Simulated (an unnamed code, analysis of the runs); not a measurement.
# Scatterers in a linear C chain, part 2 of 3

Aim: how strongly do single defects scatter electrons in this chain?

unnamed code; DFT LDA, plane waves, PAW; relaxation of a chain's period (the session's first sound run).

So far, transmission at the energy nearest the Fermi level, one spin: step 5 (transmission, 18 atoms, defect HH set into the chain) 0.0329.

## (8) Transmission, 17 atoms, defect H set into the chain

This step: DFT LDA, plane waves, PAW; transmission of a junction in a chain (unnamed code).

The transmission is computed for this geometry in the same way.

input.yaml reads:

```yaml
crystal:
  lattice:
    - [7.5, 0.0, 0.0]
    - [0.0, 7.5, 0.0]
    - [0.0, 0.0, 21.0261574274]
  atoms:
    - { symbol: C, position: [0.5, 0.5, 0.0] }
    - { symbol: C, position: [0.5, 0.5, 0.060658841] }
    - { symbol: C, position: [0.5, 0.5, 0.121317682] }
    - { symbol: C, position: [0.5, 0.5, 0.181976523] }
    - { symbol: C, position: [0.5, 0.5, 0.2393736815] }
    - { symbol: C, position: [0.5, 0.5, 0.2982833154] }
    - { symbol: C, position: [0.5, 0.5, 0.355466979] }
    - { symbol: C, position: [0.5, 0.5, 0.4148759371] }
    - { symbol: C, position: [0.5, 0.5, 0.4719090815] }
    - { symbol: C, position: [0.5, 0.5, 0.5856211417] }
    - { symbol: C, position: [0.5, 0.5, 0.6427327042] }
    - { symbol: C, position: [0.5, 0.5, 0.7020453578] }
    - { symbol: C, position: [0.5, 0.5, 0.7593895916] }
    - { symbol: C, position: [0.5, 0.5, 0.818023477] }
    - { symbol: C, position: [0.5, 0.5, 0.878682318] }
    - { symbol: C, position: [0.5, 0.5, 0.939341159] }
    - { symbol: H, position: [0.5, 0.5, 0.5285359986] }
kpoints:
  mp_grid: { grid: [1, 1, 6] }
scf:
  occupations: { method: fermi_dirac, width: 0.05 }
hamiltonian:
  xc: lda
output:
  transmission:
    e_range: [-2, 2]
    de: 0.035
    kmesh: [1, 1]
    reduced_basis: true
    leads: [[15, 0]]
  dos: { projected: true, e_range: [-4, 3] }
  write_potential: true
  write_density: true
  volumetric_format: npy
```

The run is started by

```sh
$ dft run input.yaml --threads 4 --pin off --max-ram 8192MiB --backend cpu --events-out ev --progress --plain --runs-dir out
```

It took 15 s on 4 threads of AMD EPYC 9R14 (Zen 4), shared host; peak memory 1.3 GiB; 48 s of CPU time.

This step gave:

- energy at zero smearing: -3878.2148 eV
- transmission at the energy nearest the Fermi level, one spin: 0.1682
- step of the lead's Hamiltonian: 10.8 meV
- conductance of the junction: 0.1681 G₀

The transmission, one spin by energy, zero at the Fermi level:

energy (eV), transmission, one spin and a bar from the least value:
```
    -2.00      0.089 
    -1.90      0.097 ##
    -1.79      0.105 #####
    -1.69      0.113 #######
    -1.58      0.121 #########
    -1.48      0.130 ############
    -1.37      0.137 ##############
    -1.23      0.146 #################
    -1.12      0.152 ##################
    -1.02      0.157 ####################
    -0.92      0.162 #####################
    -0.81      0.165 ######################
    -0.70      0.167 #######################
    -0.60      0.169 #######################
    -0.49      0.170 #######################
    -0.39      0.170 #######################
    -0.35      0.170 #######################
    -0.28      0.170 #######################
    -0.18      0.170 #######################
    -0.07      0.169 #######################
    -0.01      0.168 #######################
     0.07      0.167 #######################
     0.17      0.166 ######################
     0.28      0.165 ######################
     0.38      0.163 #####################
     0.48      0.162 #####################
     0.59      0.161 #####################
     0.69      0.160 #####################
     0.80      0.160 ####################
     0.91      0.160 ####################
     1.01      0.160 ####################
     1.11      0.161 #####################
     1.22      0.162 #####################
     1.36      0.165 ######################
     1.47      0.167 #######################
     1.57      0.171 ########################
     1.68      0.175 #########################
     1.78      0.180 ##########################
     1.89      0.186 ############################
     1.99      0.193 ##############################
```

The open channels of the lead, one spin stays at 2 for energy from -2 to 1.99 eV.

Projected DOS an atom over height of the atomic layer and energy from the Fermi level.  broadened by a Gaussian of 0.15 eV, since few k-points sample the long cell.

Ten even steps from '0' (0.00 states/eV) to '9' (3.19 states/eV), each cell a mean:
```
11202020202020201
10101010202020201
00000000000000000
00000000000000000
00000000000000000
00100010303010100
11211020909020211
00000000404000000
00000000000000000
00000000000000000
11020202302102020
11010101201101010
00000000000000000
00000000000000000
01301102202302103
00101101101101101
00000000000000000
11001001000100100
23012013101310320
00000000000000000
00110011000110011
00340044100220034
```
Columns: height of the atomic layer (Å) from 0 to 19.8; rows upwards: energy from the Fermi level (eV) from -3.98 to 1.47.

The conductance is 0.168 G₀, with 2 channels a spin open in the lead. The lead's Hamiltonian steps by 10.8 meV, which the program lets pass, though it counts in the error estimate.

## (9) Landauer integrals, 17 atoms

This step: Landauer integrals over the computed T(E), interpolated linearly between its energies (analysis of the runs above).

Numbers from this step:

| Quantity | Value |
| --- | --- |
| conductance at 300 K, interpolated from T(E) | 0.1681 G₀ |
| thermopower at 300 K | 0.4548 μV/K |
| Lorenz number over L0 | 0.9990 |

T(E) held rigid; rough near sharp steps of T(E). Conductance at 300 K against shift of the leads' level:

shift of the leads' level (eV), conductance at 300 K (G₀) and a bar from the least value:
```
    -1.65      0.116 
    -1.55      0.124 ####
    -1.40      0.135 ##########
    -1.30      0.142 #############
    -1.20      0.148 #################
    -1.10      0.154 ###################
    -0.95      0.160 #######################
    -0.85      0.164 #########################
    -0.75      0.166 ##########################
    -0.65      0.168 ###########################
    -0.50      0.170 ############################
    -0.40      0.170 ############################
    -0.30      0.170 ############################
    -0.15      0.169 ############################
    -0.05      0.169 ###########################
     0.05      0.168 ###########################
     0.15      0.166 ##########################
     0.30      0.164 #########################
     0.40      0.163 ########################
     0.50      0.162 ########################
     0.65      0.161 #######################
     0.75      0.160 #######################
     0.85      0.160 ######################
     0.95      0.160 #######################
     1.10      0.161 #######################
     1.20      0.162 ########################
     1.30      0.163 ########################
     1.40      0.166 ##########################
     1.55      0.170 ############################
     1.65      0.174 ##############################
```

T(E) held rigid; rough near sharp steps of T(E). The thermopower at 300 K by shift of the leads' level:

shift of the leads' level (eV), thermopower at 300 K (μV/K) and a bar from the least value:
```
    -1.65      -5.03 
    -1.55      -4.61 ##
    -1.45      -4.14 #####
    -1.40      -3.89 ######
    -1.30      -3.39 #########
    -1.20      -2.88 ###########
    -1.10      -2.40 ##############
    -1.05      -2.17 ###############
    -0.95      -1.73 ##################
    -0.85      -1.34 ####################
    -0.75      -0.99 ######################
    -0.65      -0.68 #######################
    -0.60      -0.55 ########################
    -0.50      -0.30 #########################
    -0.40      -0.09 ##########################
    -0.30       0.09 ###########################
    -0.20       0.24 ############################
    -0.15       0.30 #############################
    -0.05       0.41 #############################
     0.05       0.49 ##############################
     0.15       0.54 ##############################
     0.20       0.56 ##############################
     0.30       0.57 ##############################
     0.40       0.55 ##############################
     0.50       0.49 ##############################
     0.60       0.41 #############################
     0.65       0.36 #############################
     0.75       0.23 ############################
     0.85       0.08 ###########################
     0.95      -0.11 ##########################
     1.05      -0.31 #########################
     1.10      -0.42 #########################
     1.20      -0.65 #######################
     1.30      -0.89 ######################
     1.40      -1.15 #####################
     1.45      -1.28 ####################
     1.55      -1.54 ###################
     1.65      -1.81 #################
```

The two levels move by half the bias each and T(E) is held rigid. Current from the zero-bias T(E) against bias:

```csv
bias (V),current from the zero-bias T(E) (μA)
0.000,0
0.100,1.30
0.200,2.60
0.300,3.91
0.400,5.21
0.500,6.51
0.600,7.80
0.700,9.10
0.800,10.4
0.900,11.7
1.000,13.0
1.100,14.3
1.200,15.5
1.300,16.8
1.400,18.1
1.500,19.3
1.600,20.6
1.700,21.9
1.800,23.1
1.900,24.4
2.000,25.6
```

The thermopower is 0.455 μV/K. The Lorenz ratio is 1.00, where the Wiedemann-Franz law gives 1. Moving the level by up to 0.1 eV either way gives 0.36 to 0.52 μV/K.

## (10) Relaxing the junction, 16 atoms, defect one C replaced by N

This step: DFT LDA, plane waves, PAW; relaxation of a junction in a chain, ends held (unnamed code).

System of this step: linear C chain, one C replaced by N. The cell holds 16 atoms: 15 C and 1 N. Cell: a = 7.500 Å, b = 7.500 Å, c = 20.317 Å, α = 90.0°, β = 90.0°, γ = 90.0°. Regions: held atoms, 7 atoms (7 C); free atoms, 9 atoms (8 C and 1 N). Vacuum lies along a and b. The structure's axis is c.

9 atoms at the defect are free to relax, while 7 stay where the perfect chain has them, so that the ends still repeat as a lead.

input.yaml reads:

```yaml
crystal:
  lattice:
    - [7.5, 0.0, 0.0]
    - [0.0, 7.5, 0.0]
    - [0.0, 0.0, 20.3167574274]
  atoms:
    - { symbol: C, position: [0.5, 0.5, 0.0] }
    - { symbol: C, position: [0.5, 0.5, 0.062776865] }
    - { symbol: C, position: [0.5, 0.5, 0.12555373] }
    - { symbol: C, position: [0.5, 0.5, 0.188330595] }
    - { symbol: C, position: [0.5, 0.5, 0.25110746] }
    - { symbol: C, position: [0.5, 0.5, 0.313884325] }
    - { symbol: C, position: [0.5, 0.5, 0.37666119] }
    - { symbol: C, position: [0.5, 0.5, 0.439438055] }
    - { symbol: "N", position: [0.5, 0.5, 0.5] }
    - { symbol: C, position: [0.5, 0.5, 0.560561945] }
    - { symbol: C, position: [0.5, 0.5, 0.62333881] }
    - { symbol: C, position: [0.5, 0.5, 0.686115675] }
    - { symbol: C, position: [0.5, 0.5, 0.74889254] }
    - { symbol: C, position: [0.5, 0.5, 0.811669405] }
    - { symbol: C, position: [0.5, 0.5, 0.87444627] }
    - { symbol: C, position: [0.5, 0.5, 0.937223135] }
kpoints:
  mp_grid: { grid: [1, 1, 3] }
scf:
  occupations: { method: fermi_dirac, width: 0.05 }
hamiltonian:
  xc: lda
relax:
  constraints: [{ sites: [0, 1, 2, 3, 13, 14, 15] }]
  f_tol: 0.03
  max_steps: 40
```

Run time: 5 s. Hardware: 4 threads; peak memory 1 GiB.

This run has no spin polarisation although its electron count is odd.

Relaxation path:

```csv
step,energy less that of the first step (eV),largest force component (eV/Å)
1,0.0000,1.2098
2,-0.0145,0.3951
3,-0.0165,0.0390
4,-0.0166,0.0068
```

Forces are held to the 16 operations that the run works with; a distortion that breaks them can't arise in this run.

The atoms that moved most (Å):

```csv
atom,dx,dy,dz,length
C11,0.000,0.000,-0.013,0.013
C7,0.000,0.000,0.013,0.013
C13,0.000,0.000,-0.007,0.007
C5,0.000,0.000,0.007,0.007
```

Numbers from this step:

* energy at zero smearing: -4000.0960 eV

The largest force component on a free atom ends at 0.007 eV/Å, under the limit of 0.03. N ends nearest to C at 1.23 Å and C at 1.23 Å.

## (11) Transmission between the leads, 16 atoms, defect one C replaced by N

This step: DFT LDA, plane waves, PAW; transmission of a junction in a chain (unnamed code).

input.yaml reads:

```yaml
crystal:
  lattice:
    - [7.5, 0.0, 0.0]
    - [0.0, 7.5, 0.0]
    - [0.0, 0.0, 20.3167574274]
  atoms:
    - { symbol: C, position: [0.5, 0.5, 0.0] }
    - { symbol: C, position: [0.5, 0.5, 0.062776865] }
    - { symbol: C, position: [0.5, 0.5, 0.12555373] }
    - { symbol: C, position: [0.5, 0.5, 0.188330595] }
    - { symbol: C, position: [0.5, 0.5, 0.2514380141] }
    - { symbol: C, position: [0.5, 0.5, 0.3140064214] }
    - { symbol: C, position: [0.5, 0.5, 0.3773091272] }
    - { symbol: C, position: [0.5, 0.5, 0.4395819318] }
    - { symbol: "N", position: [0.5, 0.5, 0.5] }
    - { symbol: C, position: [0.5, 0.5, 0.5604180682] }
    - { symbol: C, position: [0.5, 0.5, 0.6226908728] }
    - { symbol: C, position: [0.5, 0.5, 0.6859935786] }
    - { symbol: C, position: [0.5, 0.5, 0.7485619859] }
    - { symbol: C, position: [0.5, 0.5, 0.811669405] }
    - { symbol: C, position: [0.5, 0.5, 0.87444627] }
    - { symbol: C, position: [0.5, 0.5, 0.937223135] }
kpoints:
  mp_grid: { grid: [1, 1, 6] }
scf:
  occupations: { method: fermi_dirac, width: 0.05 }
hamiltonian:
  xc: lda
output:
  transmission:
    e_range: [-2, 2]
    de: 0.035
    kmesh: [1, 1]
    reduced_basis: true
    leads: [[15, 0]]
  dos: { projected: true, e_range: [-4, 3] }
  write_potential: true
  write_density: true
  volumetric_format: npy
```

Elapsed: 10 s, on 4 threads; peak memory 1.6 GiB.

Numbers from this step:

```
energy at zero smearing                                      : -4000.0663 eV
transmission at the energy nearest the Fermi level, one spin : 1.841
step of the lead's Hamiltonian                               : 11.8 meV
conductance of the junction                                  : 1.840 G₀
```

Table of transmission, one spin by energy, zero at the Fermi level:

```csv
energy (eV),"transmission, one spin"
-2.000,1.89
-1.790,1.89
-1.615,1.89
-1.405,1.90
-1.265,1.90
-1.195,1.90
-0.985,1.89
-0.810,1.89
-0.600,1.88
-0.390,1.87
-0.215,1.86
-0.005,1.84
0.205,1.82
0.415,1.81
0.590,1.79
0.800,1.78
1.010,1.77
1.185,1.76
1.395,1.76
1.605,1.76
1.815,1.77
```

The open channels of the lead, one spin stays at 2 for energy from -2 to 1.99 eV.

Projected DOS an atom over height of the atomic layer and energy from the Fermi level. Layers: C C C C C C C C N C C C C C C C (hydrogen named only where alone); broadened by a Gaussian of 0.15 eV, since few k-points sample the long cell.

Values in states/eV, 22 rows by 16 columns, each cell a mean:
```
0.335 0.088 0.297 0.155 0.212 0.241 0.128 0.275 0.075 0.275 0.128 0.241 0.212 0.155 0.297 0.088
0.186 0.045 0.166 0.081 0.119 0.130 0.069 0.154 0.033 0.154 0.069 0.130 0.119 0.081 0.166 0.045
0.043 0.178 0.050 0.164 0.073 0.133 0.111 0.081 0.127 0.081 0.111 0.133 0.073 0.164 0.050 0.178
0.087 0.333 0.100 0.309 0.140 0.254 0.205 0.164 0.227 0.164 0.205 0.254 0.140 0.309 0.100 0.333
0.124 0.290 0.129 0.281 0.146 0.254 0.177 0.196 0.173 0.196 0.177 0.254 0.146 0.281 0.129 0.290
0.123 0.301 0.125 0.299 0.131 0.283 0.144 0.239 0.128 0.239 0.144 0.283 0.131 0.299 0.125 0.301
0.080 0.327 0.081 0.326 0.084 0.312 0.091 0.270 0.074 0.270 0.091 0.312 0.084 0.326 0.081 0.327
0.118 0.146 0.116 0.150 0.114 0.150 0.112 0.136 0.087 0.136 0.112 0.150 0.114 0.150 0.116 0.146
0.311 0.087 0.304 0.100 0.291 0.120 0.278 0.123 0.213 0.123 0.278 0.120 0.291 0.100 0.304 0.087
0.313 0.146 0.303 0.165 0.284 0.189 0.263 0.190 0.193 0.190 0.263 0.189 0.284 0.165 0.303 0.146
0.308 0.157 0.287 0.196 0.242 0.243 0.202 0.246 0.139 0.246 0.202 0.243 0.242 0.196 0.287 0.157
0.338 0.118 0.296 0.195 0.207 0.283 0.135 0.293 0.085 0.293 0.135 0.283 0.207 0.195 0.296 0.118
0.166 0.172 0.176 0.156 0.193 0.149 0.183 0.157 0.112 0.157 0.183 0.149 0.193 0.156 0.176 0.172
0.117 0.343 0.187 0.225 0.318 0.125 0.356 0.141 0.213 0.141 0.356 0.125 0.318 0.225 0.187 0.343
0.169 0.334 0.239 0.227 0.338 0.180 0.316 0.228 0.171 0.228 0.316 0.180 0.338 0.227 0.239 0.334
0.148 0.351 0.270 0.181 0.385 0.196 0.261 0.317 0.111 0.317 0.261 0.196 0.385 0.181 0.270 0.351
0.158 0.248 0.204 0.176 0.269 0.161 0.217 0.229 0.091 0.229 0.217 0.161 0.269 0.176 0.204 0.248
0.397 0.191 0.208 0.399 0.176 0.226 0.375 0.142 0.193 0.142 0.375 0.226 0.176 0.399 0.208 0.191
0.470 0.256 0.239 0.466 0.277 0.234 0.431 0.260 0.173 0.260 0.431 0.234 0.277 0.466 0.239 0.256
0.458 0.248 0.188 0.445 0.320 0.157 0.388 0.336 0.097 0.336 0.388 0.157 0.320 0.445 0.188 0.248
0.208 0.244 0.292 0.252 0.185 0.258 0.311 0.173 0.120 0.173 0.311 0.258 0.185 0.252 0.292 0.244
0.152 0.410 0.587 0.284 0.198 0.515 0.479 0.167 0.221 0.167 0.479 0.515 0.198 0.284 0.587 0.410
```
Columns: height of the atomic layer (Å) from 0 to 19.0; rows upwards: energy from the Fermi level (eV) from -3.98 to 1.47.

The conductance is 1.84 G₀, with 2 channels a spin open in the lead. The lead's Hamiltonian steps by 11.8 meV, which the program lets pass, though it counts in the error estimate.

(Continued in part 3 of 3.)

[Logs are printed without paths, hosts, clocks, repeated set-up lines and the standing remarks that a program may print on its own settings, such as how far it seeks lower states.]

[Hosts, paths, dates, database ids (printed as entryN), source tags and the programs' standing remarks are cut or masked in the printed files.]
